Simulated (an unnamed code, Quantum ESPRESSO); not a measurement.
**GaAs (001), zinc blende: a film clamped to its substrate**

A thin film takes the in-plane lattice of its substrate and is free along the normal. How do the free axis and the stress follow the misfit? The strained cell has c along the film normal; unstrained it is a = 4.0043 Å, b = 4.0043 Å, c = 5.6629 Å, α = 90.00°, β = 90.00°, γ = 90.00°, with 4 atoms.

Calculated with Quantum ESPRESSO 7.5, PBEsol, GBRV 1.5 ultrasoft potentials, cutoff 680 eV, Fermi–Dirac smearing 0.02 eV, k-mesh 7×7×5, no spin polarisation, no spin-orbit coupling.

Relaxed positions at 0 %:

```
atom       x       y       z
  As  0.5000  0.0000  0.7500
  As  0.0000  0.5000  0.2500
  Ga  0.0000  0.0000  0.0000
  Ga  0.5000  0.5000  0.5000
```

```
ε∥ (%)   a (Å)   c (Å)  ε⊥ (%)  σ (GPa, tension positive)
    −3  3.8842  5.8088   2.576                      −3.92
    −2  3.9242  5.7591   1.698                      −2.54
    −1  3.9642  5.7093   0.818                      −1.26
     0  4.0043  5.6592  −0.066                      −0.05
     2  4.0844  5.5556  −1.894                       2.08
     3  4.1244  5.5039  −2.808                       2.97
```

**Question.** Fit both responses and give the free strain and the stress at +1 %, a row left out above.

Least squares with y = y0 + y1 ε + y2 ε² (ε in %) gives ε⊥ = −0.073 + (−0.8975) ε + (−0.0050) ε² and σ = −0.05 + (1.151) ε + (−0.047) ε² GPa. The linear terms put the ratio of free to applied strain at −0.897 and the biaxial modulus at 115 GPa.

At +1 % the free strain comes out as −0.975 %. The run itself gives −0.978 %, so the estimate misses by 0.003 %; the fitted rows themselves lie up to 0.007 % off the law.

The stress comes out as 1.05 GPa. The run itself gives 1.05 GPa, so the estimate misses by 0.00 GPa, a rounding's worth.

For a cubic crystal strained in (001), ε⊥/ε∥ = −R with R = 2C12/C11, the modulus is C11 + C12 − 2C12²/C11 = C11(1 + R/2 − R²/2), so C11 = 110 GPa and C12 = 49 GPa.

The negative ε² term means that the crystal stiffens in compression and softens in tension.

The same fit over all rows at other levels or in other programs gives the strain ratio = −0.897 with PBEsol (Quantum ESPRESSO, PseudoDojo), −0.911 with LDA (Quantum ESPRESSO, GBRV) and −0.896 with PBEsol (unnamed code).

Wall times in the study that this comes from, which may hold more runs than are used here (GaAs), on shared hosts:

| program | run | level | atoms | k-mesh | cutoff | hardware | runs | wall time |
| --- | --- | --- | --- | --- | --- | --- | --- | --- |
| unnamed code | cell relaxation | PBEsol | 2 | 9×9×9 | 600 eV | 8 threads of Arm Neoverse V1 | 1 | 3.6 s |
| unnamed code | cell relaxation and bands | PBEsol | 4 | 7×7×5 | 600 eV | 8 threads of Arm Neoverse V1 | 6 | 11 to 14 s each |
| unnamed code | cell relaxation | PBEsol | 4 | 7×7×5 | 600 eV | 8 threads of Arm Neoverse V1 | 1 | 9.4 s |

[Logs are printed without paths, hosts, clocks, repeated set-up lines and the standing remarks that a program may print on its own settings, such as how far it seeks lower states.]
